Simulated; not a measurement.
**InSe monolayer under biaxial strain in the plane of the sheet**

Aim: how do the optical modes of InSe monolayer shift and split under this strain?

Method: DFT PBEsol, scalar-relativistic, plane waves, PAW; PAW set soft_1.

Report form: the programs' logs are mostly left out.

### 1. The structure

The cell holds 4 atoms: 2 In and 2 Se. Cell: a = 4.130 Å, b = 4.130 Å, c = 34.100 Å, α = 90.0°, β = 90.0°, γ = 120.0°. Vacuum lies along c. The height across the vacuum is the one that the program set for its solve, not the one typed.

### 2. Bringing the structure to rest

The cell and atoms are relaxed, since residual forces and stress would shift the frequencies. The program lengthens the typed cell of 22.0 Å along the normal to 34.1 Å, as its cut-off of the electrostatics needs, and moves no atom.

File input.yaml:

```yaml
crystal:
  lattice:
    - [4.13, 0.0, 0.0]
    - [-2.065, 3.57668, 0.0]
    - [0.0, 0.0, 22.0]
  atoms:
    - { symbol: In, position: [0.333333, 0.666667, 0.563636] }
    - { symbol: In, position: [0.333333, 0.666667, 0.436364] }
    - { symbol: Se, position: [0.666667, 0.333333, 0.617045] }
    - { symbol: Se, position: [0.666667, 0.333333, 0.382955] }
  periodic: [true, true, false]
kpoints:
  mp_grid: { grid: [9, 9, 1] }
hamiltonian:
  xc: pbesol
  pseudopotentials: { kind: paw, paw: { folder: soft_1 }, xc_functional: pbe }
scf:
  occupations: { method: gaussian, width: 0.02 }
output:
  forces: true
  stress: true
  eigenvalues: true
  write_density: true
  write_potential: true
  elf: true
  volumetric_format: npy
relax:
  adjacent_minimum: "off"
  f_tol: 0.005
  max_steps: 80
  cell: { stress_2d_tol: 0.02 }
```

Command:

```console
$ dft run input.yaml --threads 4 --pin off --max-ram 16384MiB --backend cpu --events-out ev --progress --plain --runs-dir out
```

Run time: 42 s. Hardware: 4 threads of Arm Neoverse V1, shared host; peak memory 0.93 GiB; 2.6 min of CPU time.

Relaxation path:

```tsv
step	energy less that of the first step (eV)	largest force component (eV/Å)	volume (Å³)
1	0.0000	0.2652	503.71
2	-0.0354	0.6371	479.53
3	-0.0661	0.0879	478.23
4	-0.0705	0.0119	471.49
5	-0.0705	0.0009	471.63
6*	-0.0698	0.0010	471.63
```

Relaxation steps marked * repeat the geometry before them on a plane-wave basis chosen anew for their cell, so energy and pressure can jump there.

Forces are held to the 12 operations that the run works with; a distortion that breaks them can't arise in this run.

```tsv
cell as run	before	after	change
a (Å)	4.130	3.996	-3.2 %
b (Å)	4.130	3.996	-3.2 %
```

The atoms that moved most (Å, along periodic axes as changes of fractional coordinates times the final cell, across vacuum about the mean position):

```tsv
atom	dx	dy	dz	length
Se4	0.000	0.000	-0.094	0.094
Se3	0.000	0.000	0.094	0.094
In2	0.000	0.000	0.013	0.013
In1	0.000	0.000	-0.013	0.013
```

Final coordinates:

```cif
data_structure
_symmetry_space_group_name_H-M 'P 1'
_symmetry_Int_Tables_number 1
_cell_length_a 3.9963
_cell_length_b 3.9963
_cell_length_c 34.1000
_cell_angle_alpha 90.000
_cell_angle_beta 90.000
_cell_angle_gamma 120.000
_cell_volume 471.63
loop_
_atom_site_label
_atom_site_type_symbol
_atom_site_fract_x
_atom_site_fract_y
_atom_site_fract_z
_atom_site_occupancy
In1 In 0.33333 0.66667 0.36324 1
In2 In 0.33333 0.66667 0.28192 1
Se3 Se 0.66667 0.33333 0.40086 1
Se4 Se 0.66667 0.33333 0.24430 1
```

Numbers from this step:

```
gap on the k-mesh : 1.647 eV
area per atom     : 3.458 Å²
```

Electrostatic potential energy in the ac plane at fractional y = 0.333, with atoms of Se within 0.2 Å of it. With pseudopotentials it is smooth inside the atoms' cores, unlike the true potential.

Ten even steps from '0' (-15 eV) to '9' (0 eV), each cell a mean:
```
99999999999999
99999999999999
99999999999999
99999999999999
99999999999999
99999999999999
99999999999999
99999999999999
99999999999999
99999999999999
99999999999999
99999999999999
99999999999999
99999875444568
67676510254004
65445778777877
76667788898888
65455542343235
89998742344236
99999999999999
99999999999999
99999999999999
99999999999999
99999999999999
```
Columns run along a (4.0 Å; values clipped at the 3rd and 97th percentile), rows up along c (34.1 Å). Atoms in or near the plane, at fractional coordinates: Se at (0.67, 0.40), Se at (0.67, 0.24).

ELF in the ac plane at fractional y = 0.333, with atoms of Se within 0.2 Å of it. It is the smooth field of the valence electrons, not physical close to the nuclei.

Values, 24 rows by 14 columns, each cell a mean:
```
0.00 0.00 0.00 0.00 0.00 0.00 0.00 0.00 0.00 0.00 0.00 0.00 0.00 0.00
0.00 0.00 0.00 0.00 0.00 0.00 0.00 0.00 0.00 0.00 0.00 0.00 0.00 0.00
0.00 0.00 0.00 0.00 0.00 0.00 0.00 0.00 0.00 0.00 0.00 0.00 0.00 0.00
0.00 0.00 0.00 0.00 0.00 0.00 0.00 0.00 0.00 0.00 0.00 0.00 0.00 0.00
0.00 0.00 0.00 0.00 0.00 0.00 0.00 0.00 0.00 0.00 0.00 0.00 0.00 0.00
0.00 0.00 0.00 0.00 0.00 0.00 0.00 0.00 0.00 0.00 0.00 0.00 0.00 0.00
0.00 0.00 0.00 0.00 0.00 0.00 0.00 0.00 0.00 0.00 0.00 0.00 0.00 0.00
0.00 0.00 0.00 0.00 0.00 0.00 0.00 0.00 0.00 0.00 0.00 0.00 0.00 0.00
0.00 0.00 0.00 0.00 0.00 0.00 0.00 0.00 0.00 0.00 0.00 0.00 0.00 0.00
0.00 0.00 0.00 0.00 0.00 0.00 0.00 0.00 0.00 0.00 0.00 0.00 0.00 0.00
0.00 0.00 0.00 0.00 0.00 0.00 0.00 0.00 0.00 0.00 0.00 0.00 0.00 0.00
0.00 0.00 0.00 0.00 0.00 0.00 0.00 0.00 0.00 0.00 0.00 0.00 0.00 0.00
0.02 0.00 0.00 0.00 0.01 0.05 0.10 0.17 0.21 0.22 0.22 0.18 0.13 0.07
0.29 0.09 0.02 0.05 0.21 0.49 0.66 0.77 0.79 0.80 0.80 0.78 0.71 0.58
0.46 0.24 0.15 0.19 0.37 0.63 0.74 0.71 0.53 0.38 0.45 0.65 0.75 0.69
0.25 0.26 0.27 0.27 0.25 0.25 0.27 0.30 0.31 0.32 0.32 0.30 0.28 0.25
0.29 0.34 0.37 0.35 0.31 0.22 0.15 0.11 0.10 0.10 0.10 0.10 0.13 0.19
0.35 0.23 0.19 0.21 0.30 0.47 0.61 0.65 0.58 0.51 0.54 0.63 0.64 0.54
0.43 0.17 0.06 0.10 0.33 0.63 0.76 0.78 0.68 0.60 0.64 0.75 0.78 0.70
0.07 0.02 0.00 0.01 0.05 0.16 0.29 0.41 0.46 0.49 0.48 0.43 0.33 0.22
0.00 0.00 0.00 0.00 0.00 0.00 0.01 0.01 0.02 0.02 0.02 0.02 0.01 0.00
0.00 0.00 0.00 0.00 0.00 0.00 0.00 0.00 0.00 0.00 0.00 0.00 0.00 0.00
0.00 0.00 0.00 0.00 0.00 0.00 0.00 0.00 0.00 0.00 0.00 0.00 0.00 0.00
0.00 0.00 0.00 0.00 0.00 0.00 0.00 0.00 0.00 0.00 0.00 0.00 0.00 0.00
```
Columns run along a (4.0 Å), rows up along c (34.1 Å). Atoms in or near the plane, at fractional coordinates: Se at (0.67, 0.40), Se at (0.67, 0.24).

Valence density in the ac plane at fractional y = 0.333, with atoms of Se within 0.2 Å of it. It is the smooth field of the valence electrons, not physical close to the nuclei.

Ten steps, logarithmic in the rise over the least value, from '_' (0 e/Å³) to '@' (19 e/Å³), each cell a mean:
```
____________________________
____________________________
____________________________
____________________________
____________________________
____________________________
____________________________
____________________________
____________________________
____________________________
____________________________
____________________________
____________________________
____________..::::----::..__
..........::::==##@@@@**--::
............................
__......____________________
............::--++##**==::::
__________..::==##@@%%++::..
____________________________
____________________________
____________________________
____________________________
____________________________
```
Columns run along a (4.0 Å), rows up along c (34.1 Å). Atoms in or near the plane, at fractional coordinates: Se at (0.67, 0.40), Se at (0.67, 0.24).

### 3. Tight relaxation

Phonons need small forces and stress, so the relaxation is finished with tight tolerances on 9×9×1 k points.

input.yaml, the sections that differ from step 2:

```yaml
crystal:
  lattice:
    - [3.9962906255, 0.0, 0.0]
    - [-1.9981453128, 3.4608892026, 0.0]
    - [0.0, 0.0, 34.09996]
  atoms:
    - { symbol: In, position: [0.3333333333, 0.6666666667, 0.3632434002] }
    - { symbol: In, position: [0.3333333333, 0.6666666667, 0.2819186469] }
    - { symbol: Se, position: [0.6666666667, 0.3333333333, 0.4008638903] }
    - { symbol: Se, position: [0.6666666667, 0.3333333333, 0.2442981568] }
  periodic: [true, true, false]
scf:
  occupations: { method: fixed }
relax:
  adjacent_minimum: "off"
  f_tol: 0.001
  max_steps: 60
  cell: { stress_2d_tol: 0.002 }
# kpoints, hamiltonian, output: as in step 2
```

It took 27 s on 4 threads; peak memory 0.81 GiB; 1.7 min of CPU time.

Little changed from the start: no atom moved by 0.005 Å and no cell edge by 0.1 %.

This step gave:

* gap on the k-mesh: 1.648 eV
* area per atom: 3.457 Å²

Valence density in the ac plane at fractional y = 0.333, with atoms of Se within 0.2 Å of it. It is the smooth field of the valence electrons, not physical close to the nuclei.

Ten steps, logarithmic in the rise over the least value, from '0' (0 e/Å³) to '9' (19 e/Å³), each cell a mean:
```
00000000000000
00000000000000
00000000000000
00000000000000
00000000000000
00000000000000
00000000000000
00000000000000
00000000000000
00000000000000
00000000000000
00000000000000
00000000000000
00000012233210
11111224799632
11111111111111
01110000000000
11111123576422
00000124798521
00000000000000
00000000000000
00000000000000
00000000000000
00000000000000
```
Columns run along a (4.0 Å), rows up along c (34.1 Å). Atoms in or near the plane, at fractional coordinates: Se at (0.67, 0.40), Se at (0.67, 0.24).

ELF in the ac plane at fractional y = 0.333, with atoms of Se within 0.2 Å of it. It is the smooth field of the valence electrons, not physical close to the nuclei.

Ten even steps from '_' (0.00) to '@' (0.80), each cell a mean:
```
____________________________
____________________________
____________________________
____________________________
____________________________
____________________________
____________________________
____________________________
____________________________
____________________________
____________________________
____________________________
____________..::::::::::..__
--..____::**%%@@@@@@@@@@%%##
++::..::==##@@%%**==++%%@@%%
----------------------------
--======--::..............::
==::::::--++##%%##****##%%**
++::__..==##@@@@%%##%%@@@@%%
__________::--++++**++++==::
____________________________
____________________________
____________________________
____________________________
```
Columns run along a (4.0 Å), rows up along c (34.1 Å). Atoms in or near the plane, at fractional coordinates: Se at (0.67, 0.40), Se at (0.67, 0.24).

Electrostatic potential energy in the ac plane at fractional y = 0.333, with atoms of Se within 0.2 Å of it. With pseudopotentials it is smooth inside the atoms' cores, unlike the true potential.

Ten even steps from '0' (-15 eV) to '9' (0 eV), each cell a mean:
```
99999999999999
99999999999999
99999999999999
99999999999999
99999999999999
99999999999999
99999999999999
99999999999999
99999999999999
99999999999999
99999999999999
99999999999999
99999999999999
99999875444568
67676510254004
65445778777877
76667788898888
65455542343235
89998742344236
99999999999999
99999999999999
99999999999999
99999999999999
99999999999999
```
Columns run along a (4.0 Å; values clipped at the 3rd and 97th percentile), rows up along c (34.1 Å). Atoms in or near the plane, at fractional coordinates: Se at (0.67, 0.40), Se at (0.67, 0.24).

The largest force component left is 0.17 meV/Å, within the tolerances set.

### 4. Zone-centre response at rest

Phonons follow from the second derivative of the energy, found here by linear response.

The modes at rest are the reference of the series.

input.yaml, the sections that differ from step 3:

```yaml
crystal:
  lattice:
    - [3.9960860633, 0.0, 0.0]
    - [-1.9980430317, 3.4607120465, 0.0]
    - [0.0, 0.0, 34.09996]
  atoms:
    - { symbol: In, position: [0.3333333333, 0.6666666667, 0.3632454349] }
    - { symbol: In, position: [0.3333333333, 0.6666666667, 0.2819166122] }
    - { symbol: Se, position: [0.6666666667, 0.3333333333, 0.4008740466] }
    - { symbol: Se, position: [0.6666666667, 0.3333333333, 0.2442880005] }
  periodic: [true, true, false]
output:
  eigenvalues: true
phonons:
  method: dfpt
# kpoints, hamiltonian, scf: as in step 3
# relax: removed
```

Wall time 2.1 min (4 threads); peak memory 1.9 GiB; 7.8 min of CPU time.

Numbers from this step:

```
sum-rule residual before enforcement                    : 8.27e-5 eV/Å²
point group                                             : -6m2
highest optical mode at the zone centre (no LO-TO term) : 226.4 cm⁻¹
lowest optical zone-centre mode                         : 36.28 cm⁻¹
```

Without the LO-TO term. Patterns of degenerate modes are one choice out of their space. The modes at Γ (shares of kinetic energy by element, %):

```tsv
mode	frequency (cm⁻¹)	symmetry	In %	Se %
1	0.0	acoustic	59	41
2	0.0	acoustic	59	41
3	0.0	acoustic	59	41
4	36.3	E''	62	38
5	36.3	E''	62	38
6	105.9	A1'	30	70
7	169.6	E''	38	62
8	169.6	E''	38	62
9	173.6	E'	41	59
10	173.6	E'	41	59
11	198.9	A2''	41	59
12	226.4	A1'	70	30
```

Displacements in mode 4 (36.3 cm⁻¹), the largest set to 1:
```
In1  0.00  1.00  0.00
In2  0.00 -1.00  0.00
Se3  0.00  0.95  0.00
Se4  0.00 -0.95  0.00
```

Displacements in mode 12 (226.4 cm⁻¹), the largest set to 1:
```
In1  0.00  0.00 -1.00
In2  0.00  0.00  1.00
Se3  0.00  0.00  0.80
Se4  0.00  0.00 -0.80
```

Before it was imposed, the acoustic sum rule was missed by 8.3e-5 eV/Å². Small misses are needed for a sound result but don't prove that mesh and cutoff are converged. The lowest optical mode is real, 36.3 cm⁻¹.

### 5. Relaxation of a member: biaxial strain of +5 % in the plane of the sheet

The cell takes a biaxial strain of +5 % in the plane of the sheet. The cell is held, and the atoms relax in it.

input.yaml, the sections that differ from step 4:

```yaml
crystal:
  lattice:
    - [4.1958903665, 0.0, 0.0]
    - [-2.0979451832, 3.6337476488, 0.0]
    - [0.0, 0.0, 34.09996]
  atoms:
    - { symbol: In, position: [0.3333333333, 0.6666666667, 0.3633862283] }
    - { symbol: In, position: [0.3333333333, 0.6666666667, 0.2817758188] }
    - { symbol: Se, position: [0.6666666667, 0.3333333333, 0.3983638486] }
    - { symbol: Se, position: [0.6666666667, 0.3333333333, 0.2467981985] }
  periodic: [true, true, false]
output:
  forces: true
  stress: true
  eigenvalues: true
relax:
  adjacent_minimum: "off"
  f_tol: 0.001
  max_steps: 60
# kpoints, hamiltonian, scf: as in step 4
# phonons: removed
```

The job ended after 34 s (4 threads; peak memory 0.92 GiB; 2.1 min of CPU time).

Relaxation path:

```tsv
step	energy less that of the first step (eV)	largest force component (eV/Å)
1	0.0000	0.1279
2	0.0037	0.1976
3	-0.0028	0.0042
4	-0.0028	0.0020
5	-0.0028	0.0002
```

Relaxation step 2 was tried and not accepted.

The run keeps the 12 symmetry operations that it works with, so distortions that break them were not tested.

The atoms that moved most (Å):

```tsv
atom	dx	dy	dz	length
Se4	0.000	0.000	0.022	0.022
Se3	0.000	0.000	-0.022	0.022
```

Final coordinates:

```cif
data_structure
_symmetry_space_group_name_H-M 'P 1'
_symmetry_Int_Tables_number 1
_cell_length_a 4.1959
_cell_length_b 4.1959
_cell_length_c 34.1000
_cell_angle_alpha 90.000
_cell_angle_beta 90.000
_cell_angle_gamma 120.000
_cell_volume 519.92
loop_
_atom_site_label
_atom_site_type_symbol
_atom_site_fract_x
_atom_site_fract_y
_atom_site_fract_z
_atom_site_occupancy
In1 In 0.33333 0.66667 0.36342 1
In2 In 0.33333 0.66667 0.28174 1
Se3 Se 0.66667 0.33333 0.39772 1
Se4 Se 0.66667 0.33333 0.24744 1
```

Numbers from this step:

```
gap on the k-mesh : 0.8160 eV
area per atom     : 3.812 Å²
```

The largest force component left is 0.18 meV/Å.

### 6. Modes of this member: biaxial strain of +5 % in the plane of the sheet

The zone-centre modes follow for biaxial strain of +5 % in the plane of the sheet.

input.yaml, the sections that differ from step 5:

```yaml
crystal:
  lattice:
    - [4.1958903665, 0.0, 0.0]
    - [-2.0979451832, 3.6337476489, 0.0]
    - [0.0, 0.0, 34.09996]
  atoms:
    - { symbol: In, position: [0.3333333333, 0.6666666667, 0.3634236532] }
    - { symbol: In, position: [0.3333333333, 0.6666666667, 0.2817383939] }
    - { symbol: Se, position: [0.6666666667, 0.3333333333, 0.3977194101] }
    - { symbol: Se, position: [0.6666666667, 0.3333333333, 0.247442637] }
  periodic: [true, true, false]
output:
  eigenvalues: true
phonons:
  method: dfpt
# kpoints, hamiltonian, scf: as in step 5
# relax: removed
```

Wall time 2.3 min (4 threads); peak memory 2.1 GiB; 8.6 min of CPU time.

This step gave:

* sum-rule residual before enforcement: 1.02e-4 eV/Å²
* highest optical mode at the zone centre (no LO-TO term): 206.8 cm⁻¹
* lowest optical zone-centre mode: 35.95 cm⁻¹

(Part 1 of 2 ends here.)

[Logs are printed without paths, hosts, clocks, repeated set-up lines and the standing remarks that a program may print on its own settings, such as how far it seeks lower states.]

[Hosts, paths, dates, database ids (printed as entryN), source tags and the programs' standing remarks are cut or masked in the printed files.]
